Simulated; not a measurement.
**AgC (built on the sites of a database entry of TlC): phonon inputs changed**

Aim: a phonon run on AgC (built on the sites of a database entry of TlC) at the usual settings, then tests of other inputs against it.

Main program and level: unnamed code; DFT LDA, scalar-relativistic, plane waves, PAW.

The structure was built from a prototype and need not be the compound's stable phase.

## 1. Set-up

It takes space group Fm-3m (No. 225, cubic). The conventional cell has a = 4.521 Å, b = 4.521 Å, c = 4.521 Å, α = 90.00°, β = 90.00°, γ = 90.00°. Nearest to Ag lie 6 C at 2.26 Å. Nearest to C lie 6 Ag at 2.26 Å. Farther neighbours are not listed.

## 2. Modes at Γ

The cell comes from relaxations at this level that are not shown. The zone centre comes first: it holds the modes that light can see, as far as symmetry allows. No field response is asked, since the mesh shows no gap.

File input.yaml:

```yaml
crystal:
  lattice:
    - [0.0, 2.2603460705, 2.2603460705]
    - [2.2603460705, 0.0, 2.2603460705]
    - [2.2603460705, 2.2603460705, 0.0]
  atoms:
    - { symbol: Ag, position: [0.0, 0.0, 0.0] }
    - { symbol: C, position: [0.5, 0.5, 0.5] }
kpoints:
  mp_grid: { grid: [16, 16, 16] }
hamiltonian:
  xc: lda
scf:
  occupations: { method: methfessel_paxton, width: 0.15 }
output:
  eigenvalues: true
phonons:
  method: dfpt
```

On the command line:

```console
$ dft run input.yaml --threads 4 --pin off --max-ram 7168MiB --backend cpu --events-out ev --progress --plain --runs-dir out
```

Numbers of over 12 decimals in the logs are rounded to 6 here.

What it wrote:

```text
Engine: dft, aarch64-unknown-linux-gnu
Pseudopotentials: kind: paw
Pseudopotential: Ag, paw, valence charge 19, recommended cutoff 420 eV (normal), Ag.paw
Pseudopotential: C, paw, valence charge 4, recommended cutoff 420 eV (normal), C.paw
Functional definition: SPW92
  exchange = slater_x
  correlation = pw_c
Crystal: 2 atoms, lattice volume = 23.097 Å³
Basis set: ecut = 420 eV, 459 PW (Γ), exchange–correlation on 48×48×48 points (8 copies of the dense FFT grid, shifted against one another)
Bands: 16, of which v1, the nominal top of the filled ones, is band 12 counted from 1 (11 counted from 0)
Symmetry: 48 space group operations
k-points: 349 of 4096 (irreducible under 8 space group operations, time reversal used)
Non-local potential: Ag, projectors of the file, l = 0: 3, l = 1: 2, l = 2: 2, l = 3: 1
Non-local potential: C, projectors of the file, l = 0: 2, l = 1: 2, l = 2: 1
PAW form: soft (Blöchl's): semilocal exchange-correlation on the pseudo side does not see the compensation charge
PAW frozen core: Ag, regenerated for the run's functional, and the local potential with it (the file was generated under x = pbe(κ = 0.804, μ = 0.219515), c = pbe(β = 0.066725))
PAW frozen core: C, regenerated for the run's functional, and the local potential with it (the file was generated under x = pbe(κ = 0.804, μ = 0.219515), c = pbe(β = 0.066725))
PAW one-centre angular grid: Ag, 590 points (default); XC on 64 Gauss nodes
PAW one-centre angular grid: C, 110 points (default); XC on 64 Gauss nodes
Initial density: superposition of atomic densities (neutral atoms: chi_scale 0, normalization atom), corrected by the library's trained network
Initial wavefunctions: pseudopotential atomic-orbital guess
Functional: x = slater, c = lda
SCF iter   1: F=—  HF=-7696.775439 eV  |F-HF|=—  |Δ(HF+E_count)|=         —  Δρ=1.23e-2  dr2=2.79e-2  ethr=1.77e-3  ⟨swp⟩=4.2  Hψ=23630  notcnv=0
preconditioner: auto → none  [metal: Δε(μ)=0.010 eV  Ē_g=12.720 eV  σ=0.150 eV  W_gap=0.05  n_scr=8 (ndim 8)  ℏωp=29.9 eV  f_vac=0.000  D(μ)=1.47/eV (n_scr^D=14)  sad-step TF]
SCF iter   2: F=—  HF=-7696.770355 eV  |F-HF|=—  |Δ(HF+E_count)|=   5.08e-3  S|Δr|=    0.00e0  Δρ=5.89e-3  dr2=6.42e-3  ethr=1.21e-4  ⟨swp⟩=1.0  Hψ=8376  notcnv=0
SCF iter   3: F=—  HF=-7696.768843 eV  |F-HF|=—  |Δ(HF+E_count)|=   1.51e-3  S|Δr|=    0.00e0  Δρ=6.96e-4  dr2=7.00e-5  ethr=2.79e-5  ⟨swp⟩=2.5  Hψ=7628  notcnv=0  defer=1
SCF iter   4: F=—  HF=-7696.768823 eV  |F-HF|=—  |Δ(HF+E_count)|=   1.95e-5  S|Δr|=    0.00e0  Δρ=6.12e-5  dr2=5.13e-7  ethr=3.04e-7  ⟨swp⟩=2.4  Hψ=9438  notcnv=0  defer=1
SCF iter   5: F=—  HF=-7696.768818 eV  |F-HF|=—  |Δ(HF+E_count)|=   4.85e-6  S|Δr|=    0.00e0  Δρ=3.10e-6  dr2=1.56e-9  ethr=2.23e-9  ⟨swp⟩=2.5  Hψ=9768  notcnv=0  defer=1
SCF iter   6: F=—  HF=-7696.768818 eV  |F-HF|=—  |Δ(HF+E_count)|=  4.18e-11  S|Δr|=    0.00e0  Δρ=2.75e-7  dr2=1.33e-11  ethr=6.77e-12  ⟨swp⟩=2.7  Hψ=9697  notcnv=0  defer=1
SCF iter   7: F=-7696.768818 eV  HF=-7696.768818 eV  |F-HF|=0.00e0  |Δ(HF+E_count)|=  5.46e-12  S|Δr|=    0.00e0  Δρ=1.98e-8  dr2=5.29e-14  ethr=1.00e-12  ⟨swp⟩=5.7  Hψ=20026  notcnv=0
SCF 1 converged in 7 iterations: F = -7696.768818 eV  dr2 = 5.29e-14
  greatest PAW one-centre occupation: 1.003 electrons in one spin orbital (limit 2), on the Ag atom at site 0 (counted from 0), in its partial waves of l = 0
DFPT response loops at Γ: preconditioner auto → Kerker (q_TF=auto, 2.726 Å⁻¹) (partly filled bands, converged f_vac=0.000); β = 1.00, the filter's whole step (`scf.mixing.beta` (0.50) is not read by the response loops under this deck's `scf.mixing.preconditioner`; to damp them name `kerker` or `kerker_dos`, under which they read `scf.mixing.beta`, and type it under 1.00, their step now; both keys bind the ground state too); Broyden in place of MSR1
SCF converged after 7 iterations
Stability not checked: this state was not tested for a lower state beside it, because cold or Methfessel-Paxton smearing, or corrected tetrahedra, fill the levels in a way that the test cannot read (fill_not_monotonic; see scf.lower_state_search)
Free energy (F): -7696.768818 eV
Harris-Foulkes:  -7696.768818 eV  (|F-HF|=0.00e0)
Internal energy: -7696.766428 eV  (E = F + TS)
E sigma→0 (E₀):  -7696.768221 eV
Entropy (-TS):   -0.002390 eV (-1.195 meV/atom)
Fermi energy:    15.838960 eV
--- Per-component energies (eV) ---
  E_band       = -238.876838
  E_kinetic    = 608.553519
  E_local      = -2374.990999  (includes V_loc(G=0)·N_el)
  E_nonlocal   = 113.451478
  E_hartree    = 1060.898970
  E_xc         = -230.568082
  E_vxc        = -292.828789  (∫ρ·V_xc dr)
  E_paw        = -3858.233389  (= ΣΔE_a)
  E_vpaw       = -414.860243  (= ΣTr[D̂ρ^β])
  E_aug_tail   = 0.000270  (compensation charges beyond the density's cutoff)
  E_ewald      = -3016.665834
  E_core_change = 0.787640  (= ΣΔE_core)
  E_smearing   = -0.002390  (= −TS)
  E_closure    = 0.000000  (closes the sum)
  Σ components = -7696.768818   (vs F -7696.768818, Δ=0.00e0)
--- Band table (eV; the first three rows and the last of 349) ---
  k-point 0: bands = [... 8 lower, 10.7413, 10.7413, 16.2890, 16.2890, 16.2890, 22.4811, 29.2020, 33.0241]
  k-point 1: bands = [... 8 lower, 10.6813, 10.6813, 16.1018, 16.4160, 16.4160, 22.6761, 29.0289, 32.7908]
  k-point 2: bands = [... 8 lower, 10.6573, 10.6573, 15.6252, 16.7636, 16.7636, 23.1565, 28.4716, 32.2294]
  k-point 348: bands = [... 8 lower, 11.7840, 13.7637, 13.7637, 13.7990, 15.2909, 24.8203, 27.1571, 27.1571]
--- Phonons (Γ-DFPT): 2 representative perturbations + reference, on 349 of 4096 k-points (Σ response iterations 7) ---
  k mesh reduced under 8 symmetry operations, with k and −k counted as one. Each operation leaves every solved perturbation unchanged. A smaller set is not used because it would not reduce the number of displacements times k-points to solve
  ASR residual: 1.226e-5 → 0.000e0 eV/Å²; symmetrization residual: 2.551e-6 eV/Å²
  ASR residual per site (eV/Å²): 1.33e-7 1.23e-5
  Γ frequencies (cm⁻¹): 0.00 0.00 0.00 242.15 242.15 242.15
  non-analytic LO–TO correction: not included (Born effective charges unavailable; polar crystals: no LO–TO splitting at Γ)
```

It took 8 s on 4 threads of Arm Neoverse V2, shared host; peak memory 0.6 GiB.

In the SCF lines HF is the Harris–Foulkes energy and dr2 the Hartree energy of the density residual, in eV; the loop may stop once dr2 is under the threshold and the program's other checks hold. Hψ counts applications of the Hamiltonian.

Numbers from this step:

```yaml
volume_per_atom: 11.55 Å³
gap_on_the_k_mesh: 0 eV
sum_rule_residual_before_enforcement: 1.23e-5 eV/Å²
point_group: m-3m
highest_optical_mode_at_the_zone_centre_no_lo_to_term: 242.2 cm⁻¹
lowest_optical_zone_centre_mode: 242.2 cm⁻¹
```

Patterns of degenerate modes are one choice out of their space. The modes at Γ (shares of kinetic energy by element, %):

| mode | frequency (cm⁻¹) | symmetry | Ag % | C % |
| --- | --- | --- | --- | --- |
| 1 | 0.0 | acoustic | 90 | 10 |
| 2 | 0.0 | acoustic | 90 | 10 |
| 3 | 0.0 | acoustic | 90 | 10 |
| 4 | 242.2 | T1u | 10 | 90 |
| 5 | 242.2 | T1u | 10 | 90 |
| 6 | 242.2 | T1u | 10 | 90 |

Displacements in mode 5 (242.2 cm⁻¹), the largest set to 1:
```
Ag1  0.00 -0.11  0.00
C2   0.00  1.00  0.00
```

Before it was imposed, the acoustic sum rule was missed by 1.2e-5 eV/Å². Small misses are needed for a sound result but don't prove that mesh and cutoff are converged. The lowest optical mode is real, 242 cm⁻¹.

## 3. Phonons on a q mesh

Stability and thermal properties need the whole zone. Linear response on a 4×4×4 q mesh gives force constants as far as a supercell of that size would.

input.yaml, as its differences from that of step 2:

```diff
@@ -18 +18,8 @@
   method: dfpt
+  qmesh: [4, 4, 4]
+  temperatures: { t_max: 1000, t_step: 50 }
+  qpath:
+    path:
+      - [[0.0, 0.0, 0.0], [0.5, 0.0, 0.5], [0.625, 0.25, 0.625]]
+      - [[0.375, 0.375, 0.75], [0.0, 0.0, 0.0], [0.5, 0.5, 0.5], [0.5, 0.25, 0.75], [0.5, 0.0, 0.5]]
+    npoints: 10
```

What it wrote:

```text
[...]
Crystal: 2 atoms, lattice volume = 23.097 Å³
Basis set: ecut = 420 eV, 459 PW (Γ), exchange–correlation on 48×48×48 points (8 copies of the dense FFT grid, shifted against one another)
Bands: 16, of which v1, the nominal top of the filled ones, is band 12 counted from 1 (11 counted from 0)
Symmetry: 48 space group operations
k-points: 145 of 4096
[...]
SCF iter   1: F=—  HF=-7696.775436 eV  |F-HF|=—  |Δ(HF+E_count)|=         —  Δρ=1.23e-2  dr2=2.79e-2  ethr=1.77e-3  ⟨swp⟩=4.1  Hψ=9821  notcnv=0
[...]
SCF iter   7: F=-7696.768818 eV  HF=-7696.768818 eV  |F-HF|=9.09e-13  |Δ(HF+E_count)|=  4.55e-12  S|Δr|=    0.00e0  Δρ=1.99e-8  dr2=5.41e-14  ethr=1.00e-12  ⟨swp⟩=5.8  Hψ=8370  notcnv=0
SCF 1 converged in 7 iterations: F = -7696.768818 eV  dr2 = 5.41e-14
[...]
phonons: the bands overlap, so this run is a metal and interpolates without the dipole-dipole term. If the crystal is really an insulator or semiconductor, its LO-TO splitting is missing
NSCF: frozen V_eff on 145 k-points
[...]
DFPT response loops at q = (0, 0, 0) (fractional): preconditioner auto → Kerker (q_TF=auto, 2.726 Å⁻¹) (partly filled bands, converged f_vac=0.000); β = 1.00, the filter's whole step (`scf.mixing.beta` (0.50) is not read by the response loops under this deck's `scf.mixing.preconditioner`; to damp them name `kerker` or `kerker_dos`, under which they read `scf.mixing.beta`, and type it under 1.00, their step now; both keys bind the ground state too); Broyden in place of MSR1
[...]
SCF converged after 7 iterations
[...]
Free energy (F): -7696.768818 eV
[...]
Internal energy: -7696.766428 eV  (E = F + TS)
E sigma→0 (E₀):  -7696.768221 eV
Entropy (-TS):   -0.002390 eV (-1.195 meV/atom)
Fermi energy:    15.838960 eV
[...]
--- Band table (eV; the first three rows and the last of 145) ---
  k-point 0: bands = [... 8 lower, 10.7413, 10.7413, 16.2890, 16.2890, 16.2890, 22.4811, 29.2020, 33.0241]
  k-point 1: bands = [... 8 lower, 10.6813, 10.6813, 16.1018, 16.4160, 16.4160, 22.6761, 29.0289, 32.7908]
  k-point 2: bands = [... 8 lower, 10.6573, 10.6573, 15.6252, 16.7636, 16.7636, 23.1565, 28.4716, 32.2294]
  k-point 144: bands = [... 8 lower, 11.7840, 13.7637, 13.7637, 13.7990, 15.2909, 24.8203, 27.1571, 27.1571]
--- Phonons (Γ-DFPT): 2 representative perturbations + reference (Σ response iterations 7) ---
  ASR residual: 8.991e-6 → 0.000e0 eV/Å²; symmetrization residual: 3.618e-7 eV/Å²
  ASR residual per site (eV/Å²): 5.87e-6 8.99e-6
  Γ frequencies (cm⁻¹): 0.00 0.00 0.00 242.15 242.15 242.15
--- Phonons (arbitrary-q DFPT): 8 irreducible q on the 4×4×4 mesh ---
  q = [0.0000, 0.0000, 0.0000] (star 1, of the zone-centre solve; hermiticity 3.10e-7, symmetrization 1.03e-12): -0.00 0.00 0.00 242.15 242.15 242.15
  q = [0.0000, 0.0000, 0.2500] (star 8, 2 solved perturbations on 2176 of 4096 k-point pairs; hermiticity 5.16e-8, symmetrization 1.26e-12): 44.06 44.06 126.07 195.76 195.76 283.30
[...]
q = [0.0000, 0.2500, 0.2500] (star 6, 4 solved perturbations in 3616 linear systems a pass and spin channel, the states on 1160 of 4096 k-point pairs; hermiticity 3.49e-7, symmetrization 5.11e-13): 50.96 50.96 143.96 259.12 259.12 304.52
[...]
sum rule: each row above includes the acoustic sum rule's correction from the zone centre's row sums; it moved no ω² by more than (0.45 cm⁻¹)²
  mesh force constants: q→R imaginary residual 4.25e-18; ASR residual 8.991e-6 → 0.000e0 eV/Å²; symmetrization residual 2.665e-15 eV/Å²
  interpolated dispersion: 62 rows × 6 modes
  density of states and harmonic sums: on the 24×24×24 q-mesh, interpolated from the force constants of a 4×4×4 supercell (no non-analytic term)
  largest difference from the sums on the solved wave vectors: F 9.81e-3 eV, S 1.23e-5 and C_V 3.19e-6 eV/K
  zero-point energy: 0.060601 eV/cell   skipped modes (ω ≤ 0): 320, of them read as no rigid motion or as one in doubt: 317 (8.143e-1 modes/cell left out, lowest -151.55 cm⁻¹)   left out of the sums: 1.36e-1 of the cell's modes: C_V's classical limit lies that fraction below 3 k_B per atom; for a crystal, a wire or a layer, F and S can be off by more, and a phonons.interpolated_qmesh denser along its periods is the remedy for the sampling
```

It took 4.4 min on 4 threads; peak memory 3.4 GiB.

This step gave:

- sum-rule residual before enforcement: 8.99e-6 eV/Å²
- lowest frequency on the path: -139.8 cm⁻¹
- highest frequency on the path or at a solved wavevector: 325.8 cm⁻¹
- lowest mode on the q mesh (acoustic modes at Γ apart): -141.4 cm⁻¹

Frequencies (cm⁻¹) solved at each irreducible wavevector; negative means imaginary. Frequencies by wavevector, by row:

| q in reciprocal lattice units | star | mode 1 | mode 2 | mode 3 | mode 4 | mode 5 | mode 6 |
| --- | --- | --- | --- | --- | --- | --- | --- |
| 0 0 0 | 1 | 0 | 0 | 0 | 242.2 | 242.2 | 242.2 |
| 0 0 0.25 | 8 | 44.1 | 44.1 | 126.1 | 195.8 | 195.8 | 283.3 |
| 0 0 -0.5 | 4 | 134.1 | 134.1 | 158.4 | 269 | 269 | 325.8 |
| 0 0.25 0.25 | 6 | 51 | 51 | 144 | 259.1 | 259.1 | 304.5 |
| 0 0.25 -0.5 | 24 | -141.4 | -61.1 | 78.3 | 213.3 | 249.6 | 279.3 |
| 0 0.25 -0.25 | 12 | 43.3 | 128.7 | 149.8 | 272.3 | 282.3 | 308.5 |
| 0 -0.5 -0.5 | 3 | -47 | 58 | 58 | 260.1 | 277.1 | 277.1 |
| 0.25 -0.5 -0.25 | 6 | 34.1 | 34.1 | 129.2 | 287.1 | 287.1 | 316.6 |

Symmetry leaves 8 wavevectors to solve. The lowest mode among them, the acoustic zeros apart, lies at q = (0, 0.25, -0.5) and is imaginary, 141.4i cm⁻¹, so the energy falls along it.

## 4. Test: a key typed from memory

The change under test: a key typed from memory. Against the base run the input also has no q mesh and a cap on SCF iterations.

input.yaml, the sections that differ from step 3:

```yaml
scf:
  occupations: { method: methfessel_paxton, width: 0.15 }
  max_iter: 80
phonons:
  method: dfpt
  tr2_ph: [2, 2, 2]
# crystal, kpoints, hamiltonian, output: as in step 3
```

What it wrote:

```text
Error: YAML parse error: error: line 20 column 3: unknown field `tr2_ph`, expected one of method, supercell, amplitude, qpath, qmesh, interpolated_qmesh, qpoints, eigenvectors, temperatures, dr2_threshold, exx_dynamical_matrix_threshold, symmetry_images, mixed_precision, dielectric, raman, dynamical_quadrupoles, non_analytic_term, field_mesh, carrier_screening, isolated, response_accuracy, lo_to_directions, rigid_mot [...]
  --> <input>:20:3
   |
18 | phonons:
19 |   method: dfpt
20 |   tr2_ph: [2, 2, 2]
   |   ^ unknown field `tr2_ph`, expected one of method, supercell, amplitude, qpath, qmesh, interpolated_qmesh, qpoints, eigenvectors, temperatures, dr2_threshold, exx_dynamical_matrix_threshold, symmetry_images, mixed_precision, dielectric, raman, dynamical_quadrupoles, non_analytic_term, field_mesh, carrier_screening, isolated, response_accuracy, lo_to_directions, rigid_motions, displaced_sites, displacement_patterns, masses, electron_phonon_deformation_potentials, third_order, lattice_thermal_conductivity, electrical_resistivity, superconductivity, electron_phonon_force_constants, electron_occupations, carrier_mobility, self_consistent, thermal_expansion, commensurate_couplings
```

Run time: 0.01 s. Hardware: 4 threads; peak memory 0.22 GiB.

The program refused the input before any cycle.

The program's message: “Error: YAML parse error: error: line 20 column 3: unknown field `tr2_ph`, expected one of method, supercell, amplitude, qpath, qmesh, interpolated_qmesh, qpoints, eigenvectors, temperatures, dr2_thres …”

A key was misspelt on purpose.

## 5. Test: Gaussian smearing 0.01 eV

The change under test: Gaussian smearing 0.01 eV. Smearing changes how the states near the Fermi level or the gap screen a displacement. Against the base run the input also has a 2×2×2 q mesh.

input.yaml, the sections that differ from step 4:

```yaml
scf:
  occupations: { method: gaussian, width: 0.01 }
phonons:
  method: dfpt
  qmesh: [2, 2, 2]
  temperatures: { t_max: 1000, t_step: 50 }
  qpath:
    path:
      - [[0.0, 0.0, 0.0], [0.5, 0.0, 0.5], [0.625, 0.25, 0.625]]
      - [[0.375, 0.375, 0.75], [0.0, 0.0, 0.0], [0.5, 0.5, 0.5], [0.5, 0.25, 0.75], [0.5, 0.0, 0.5]]
    npoints: 10
# crystal, kpoints, hamiltonian, output: as in step 4
```

What it wrote:

```text
[...]
Crystal: 2 atoms, lattice volume = 23.097 Å³
Basis set: ecut = 420 eV, 459 PW (Γ), exchange–correlation on 48×48×48 points (8 copies of the dense FFT grid, shifted against one another)
Bands: 16, of which v1, the nominal top of the filled ones, is band 12 counted from 1 (11 counted from 0)
Symmetry: 48 space group operations
k-points: 145 of 4096
[...]
SCF iter   1: F=—  HF=-7696.774080 eV  |F-HF|=—  |Δ(HF+E_count)|=         —  Δρ=1.24e-2  dr2=2.82e-2  ethr=1.77e-3  ⟨swp⟩=4.7  Hψ=10326  notcnv=0
[...]
SCF iter   7: F=-7696.767394 eV  HF=-7696.767394 eV  |F-HF|=1.82e-12  |Δ(HF+E_count)|=  2.55e-11  Δρ=8.43e-8  dr2=1.89e-12  ethr=1.00e-12  ⟨swp⟩=6.7  Hψ=10022  notcnv=0
SCF 1 converged in 7 iterations: F = -7696.767394 eV  dr2 = 1.89e-12
[...]
SCF converged after 7 iterations
Free energy (F): -7696.767394 eV
[...]
Internal energy: -7696.767256 eV  (E = F + TS)
E sigma→0 (E₀):  -7696.767325 eV
Entropy (-TS):   -0.000138 eV (-0.069 meV/atom)
Fermi energy:    15.842974 eV
[...]
--- Band table (eV; the first three rows and the last of 145) ---
  k-point 0: bands = [... 8 lower, 10.7397, 10.7397, 16.2894, 16.2894, 16.2894, 22.4812, 29.2022, 33.0238]
  k-point 1: bands = [... 8 lower, 10.6797, 10.6797, 16.1022, 16.4164, 16.4164, 22.6762, 29.0290, 32.7905]
  k-point 2: bands = [... 8 lower, 10.6557, 10.6557, 15.6254, 16.7638, 16.7638, 23.1566, 28.4716, 32.2290]
  k-point 144: bands = [... 8 lower, 11.7822, 13.7633, 13.7633, 13.7977, 15.2904, 24.8202, 27.1571, 27.1571]
[...]
ASR residual: 3.895e-5 → 0.000e0 eV/Å²; symmetrization residual: 3.099e-7 eV/Å²
  ASR residual per site (eV/Å²): 2.86e-5 3.90e-5
  Γ frequencies (cm⁻¹): 0.00 0.00 0.00 248.07 248.07 248.07
--- Phonons (arbitrary-q DFPT): 3 irreducible q on the 2×2×2 mesh ---
[...]
interpolated dispersion: 62 rows × 6 modes
[...]
zero-point energy: 0.067659 eV/cell   skipped modes (ω ≤ 0): 3   left out of the sums: 3.62e-5 of the cell's modes: C_V's classical limit lies that fraction below 3 k_B per atom; for a crystal, a wire or a layer, F and S can be off by more, and a phonons.interpolated_qmesh denser along its periods is the remedy for the sampling
```

It took 39 s on 4 threads; peak memory 1.2 GiB.

This step gave:

* sum-rule residual before enforcement: 3.90e-5 eV/Å²
* lowest frequency on the path: 0 cm⁻¹
* highest frequency on the path or at a solved wavevector: 287.3 cm⁻¹
* mean frequency: 181.9 cm⁻¹
* highest optical mode at the zone centre (no LO-TO term): 248.1 cm⁻¹
* lowest optical zone-centre mode: 248.1 cm⁻¹
* lowest mode on the q mesh (acoustic modes at Γ apart): 18.18 cm⁻¹
* edges of the widest gap between branches, on path and mesh: 162.6, 233.8 cm⁻¹

Frequencies (cm⁻¹) solved at each irreducible wavevector; negative means imaginary. Frequencies by wavevector, by row:

| q in reciprocal lattice units | star | mode 1 | mode 2 | mode 3 | mode 4 | mode 5 | mode 6 |
| --- | --- | --- | --- | --- | --- | --- | --- |
| 0 0 0 | 1 | 0 | 0 | 0 | 248.1 | 248.1 | 248.1 |
| 0 0 -0.5 | 4 | 133.8 | 133.8 | 162.6 | 234.6 | 259.7 | 259.7 |
| 0 -0.5 -0.5 | 3 | 18.2 | 52.9 | 52.9 | 280.7 | 287.3 | 287.3 |

Patterns of degenerate modes are one choice out of their space. Modes at Γ, with each element's share of the kinetic energy:

| mode | frequency (cm⁻¹) | symmetry | Ag % | C % |
| --- | --- | --- | --- | --- |
| 1 | 0.0 | acoustic | 90 | 10 |
| 2 | 0.0 | acoustic | 90 | 10 |
| 3 | 0.0 | acoustic | 90 | 10 |
| 4 | 248.1 | T1u | 10 | 90 |
| 5 | 248.1 | T1u | 10 | 90 |
| 6 | 248.1 | T1u | 10 | 90 |

With Gaussian smearing 0.01 eV the modes at Γ move by up to 5.9 cm⁻¹.

(Part 1 of 2 ends here.)

[Logs are printed without paths, hosts, clocks, repeated set-up lines and the standing remarks that a program may print on its own settings, such as how far it seeks lower states.]

[Hosts, paths, dates, database ids (printed as entryN), source tags and the programs' standing remarks are cut or masked in the printed files.]
